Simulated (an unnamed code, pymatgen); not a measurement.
# Powder pattern of CsMg4Cu2Ag

```cif
data_sample
_cell_length_a 4.46404
_cell_length_b 5.71260
_cell_length_c 18.11466
_cell_angle_alpha 90.0000
_cell_angle_beta 90.0000
_cell_angle_gamma 90.0000
_space_group_name_H-M_alt 'Amm2'
_space_group_IT_number 38
loop_
_space_group_symop_operation_xyz
  'x,y,z'
  '-x,-y,z'
  '-x,y,z'
  'x,-y,z'
  'x,y+1/2,z+1/2'
  '-x,-y+1/2,z+1/2'
  '-x,y+1/2,z+1/2'
  'x,-y+1/2,z+1/2'
loop_
_atom_site_label
_atom_site_type_symbol
_atom_site_fract_x
_atom_site_fract_y
_atom_site_fract_z
_atom_site_occupancy
  Cs1 Cs 0.000000 0.500000 0.28097 1
  Ag1 Ag 0.500000 0.500000 0.10636 1
  Cu1 Cu 0.500000 0.27344 0.47586 1
  Mg1 Mg 0.500000 0.000000 0.13716 1
  Mg2 Mg 0.000000 0.000000 0.41996 1
  Mg3 Mg 0.000000 0.75276 0.06072 1
```

The structure is made up (other elements in a known structure type) and was relaxed with DFT (PBE) in that symmetry; it need not be stable.

Give the powder pattern for Mo Kα (mean) X-rays, λ = 0.71073 Å, 2θ from 1° to 19° (lines of intensity 0.1 or more; isotropic B of 0.26 Å² (Cs), 0.23 Å² (Ag), 0.32 Å² (Cu) and 0.33 Å² (Mg)).

```tsv
2θ (°)	d (Å)	I	hkl
4.497	9.0573	51.6	002
7.480	5.4481	88.8	011
9.001	4.5287	11.8	004
9.132	4.4640	4.4	100
9.825	4.1498	3.7	013
10.183	4.0041	96.5	102
11.814	3.4530	13.7	111
12.836	3.1792	27.5	104
13.340	3.0595	48.4	015
13.429	3.0394	100.0	113
13.519	3.0191	36.0	006
14.294	2.8563	3.8	020
14.992	2.7241	36.8	022
16.190	2.5237	1.7	115
16.338	2.5009	16.0	106
16.917	2.4159	17.1	024
16.988	2.4059	3.8	120
17.341	2.3572	5.8	017
17.581	2.3253	58.3	122
18.059	2.2643	1.3	008
18.322	2.2320	37.7	200
18.875	2.1672	3.2	202
```

The strongest lines are 113 at 13.43°, 102 at 10.18° and 011 at 7.48°. Calculated with pymatgen: kinematic powder X-ray diffraction, neutral independent atoms without anomalous dispersion, Lorentz-polarisation factor of an unpolarised beam without monochromator.

Intensity goes as |F|² × multiplicity × Lorentz-polarisation factor, with F = Σ f exp(−B s²) × Σ exp 2πi(hx + ky + lz) over the elements, s = sin θ/λ (f in electrons):

| hkl | s (Å⁻¹) | Cs: f·T × phase sum | Ag: f·T × phase sum | Cu: f·T × phase sum | Mg: f·T × phase sum | abs F | m | LP | I |
| --- | --- | --- | --- | --- | --- | --- | --- | --- | --- |
| 113 | 0.165 | 45.96 × (-1.10+1.67i) | 40.06 × (-0.84+1.81i) | 24.64 × (-0.53+0.26i) | 9.19 × (1.60+1.00i) | 184.5 | 8 | 143.3 | 100.0 |
| 006 | 0.166 | 45.88 × (-0.79-1.84i) | 39.99 × (-1.29-1.53i) | 24.60 × (2.45-3.16i) | 9.17 × (-3.73+0.97i) | 222.9 | 2 | 141.4 | 36.0 |
| 104 | 0.157 | 46.50 × (1.42+1.40i) | 40.51 × (1.78-0.90i) | 24.92 × (-3.29+2.28i) | 9.31 × (1.23+2.79i) | 130.7 | 4 | 157.1 | 27.5 |

For 113, |F| is 54 % of what all atoms in phase would give; for 104 it is 38 %.

Give the powder pattern for neutrons of λ = 2.41 Å, 2θ from 5° to 60° (lines of intensity 1 or more; no thermal factor).

| 2θ (°) | d (Å) | I | hkl |
| --- | --- | --- | --- |
| 15.291 | 9.0573 | 100.0 | 002 |
| 25.556 | 5.4481 | 1.9 | 011 |
| 30.863 | 4.5287 | 1.2 | 004 |
| 31.321 | 4.4640 | 1.4 | 100 |
| 33.761 | 4.1498 | 4.7 | 013 |
| 35.028 | 4.0041 | 10.3 | 102 |
| 40.849 | 3.4530 | 3.6 | 111 |
| 44.547 | 3.1792 | 16.3 | 104 |
| 46.389 | 3.0595 | 11.3 | 015 |
| 46.715 | 3.0394 | 19.3 | 113 |
| 47.047 | 3.0191 | 9.9 | 006 |
| 52.509 | 2.7241 | 22.5 | 022 |
| 57.042 | 2.5237 | 3.1 | 115 |
| 57.611 | 2.5009 | 38.1 | 106 |
| 59.838 | 2.4159 | 15.4 | 024 |

The strongest lines are 002 at 15.29°, 106 at 57.61° and 022 at 52.51°. These are simulated lines (pymatgen; kinematic powder neutron diffraction, constant wavelength, bound coherent scattering lengths of natural elements, Lorentz factor 1/(sin² θ cos θ), nuclear scattering alone).

Intensity goes as |F|² × multiplicity × Lorentz factor, with F = Σ b exp(−B s²) × Σ exp 2πi(hx + ky + lz) over the elements, s = sin θ/λ (b in fm):

| hkl | s (Å⁻¹) | Cs: b·T × phase sum | Ag: b·T × phase sum | Cu: b·T × phase sum | Mg: b·T × phase sum | abs F | m | L | I |
| --- | --- | --- | --- | --- | --- | --- | --- | --- | --- |
| 002 | 0.055 | 5.42 × (-1.85-0.76i) | 5.92 × (0.46+1.95i) | 7.72 × (3.82-1.20i) | 5.38 × (3.66+3.05i) | 44.3 | 2 | 57.0 | 100.0 |
| 004 | 0.110 | 5.42 × (1.42+1.40i) | 5.92 × (-1.78+0.90i) | 7.72 × (3.29-2.28i) | 5.38 × (-2.58+1.59i) | 9.5 | 2 | 14.7 | 1.2 |
| 104 | 0.157 | 5.42 × (1.42+1.40i) | 5.92 × (1.78-0.90i) | 7.72 × (-3.29+2.28i) | 5.38 × (1.23+2.79i) | 34.9 | 4 | 7.5 | 16.3 |

For 002, |F| is 46 % of what all atoms in phase would give; for 004 it is 10 %.

Scattering powers: Cs Z = 55, b = 5.42 fm, Ag Z = 47, b = 5.922 fm, Cu Z = 29, b = 7.718 fm and Mg Z = 12, b = 5.375 fm.

What the underlying runs cost (CsMg4Cu2Ag), all on 4 threads of Intel Xeon Platinum 8581C at 2.10GHz (Emerald Rapids), shared host:

| program | run | level | atoms | k-mesh | cutoff | wall time |
| --- | --- | --- | --- | --- | --- | --- |
| pymatgen | X-ray powder pattern | – | – | – | – | 1.3 s |
| pymatgen | neutron powder pattern | – | – | – | – | 1.5 s |
| unnamed code | cell relaxation | PBE, spin-polarised | 8 | 5×5×5 | 420 eV | 7.8 min |

[Logs are printed without paths, hosts, clocks, repeated set-up lines and the standing remarks that a program may print on its own settings, such as how far it seeks lower states.]

[A formula made up here can match a known compound.]
